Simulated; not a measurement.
# Calculated records

```xyz
3
Lattice="4.458 0.000 0.000 -2.229 3.861 0.000 0.000 0.000 2.889" Properties=species:S:1:pos:R:3 pbc="T T T" subject="Tc of TaZnAu in the AlB2 type from its phonons" method="DFT PBE, scalar-relativistic, plane waves, PAW; PAW set soft_1" program="unnamed code" settings_of_one_run="cutoff 420 eV, 9×9×9 k-mesh, Methfessel-Paxton occupations, smearing width 0.2 eV, 12×12×16 scattering mesh, 3×3×3 q-mesh, PAW set soft 1" cost="9 runs, 18 min in all on 4 threads of Intel Xeon Platinum 8488C (Sapphire Rapids), shared host (the runs of this entry)" notes="The structure was built from a prototype and need not be the compound’s stable phase. The program’s warnings: phonon interpolation lacks quadrupole term. The resistivity is not converged: the component that moves most changes by 31 % between the two finest meshes at 300 K. No spin–orbit coupling, which matters for Au and Ta. The structure is a hand-built model. By the run’s own test λ is not converged in the fine mesh: it moves by 32 % between the two finest, and by up to 48 % in the other runs. The run’s transport test calls it not converged in the mesh; ρ(300 K) moves by 31 % in the component that moves most. The compound is a prototype filled by a generator; whether it can be made, and whether it orders so, was not tested. μ* is a typed number, phonons are harmonic, and spin fluctuations are left out; at μ* = 0.13 McMillan’s formula turns 1 % in λ into about 2.2 % in Tc." meshes="q 3×3×3, k 9×9×9, scattering 12×12×16" coupling_constant_lambda="0.840" log_mean_phonon_energy_omega_log="10.7 meV" allen_dynes_tc_at_mu_star_0p1="6.69 K" allen_dynes_tc_at_mu_star_0p13="5.46 K" anisotropic_eliashberg_tc_at_mu_star_0p1="6.64 K" anisotropic_eliashberg_tc_at_mu_star_0p13="5.36 K"
Ta    0.000    0.000    0.000
Zn    0.000    2.574    1.445
Au    2.229    1.287    1.445
```

[Logs are printed without paths, hosts, clocks, repeated set-up lines and the standing remarks that a program may print on its own settings, such as how far it seeks lower states.]

[Hosts, paths, dates, database ids (printed as entryN), source tags and the programs' standing remarks are cut or masked in the printed files.]
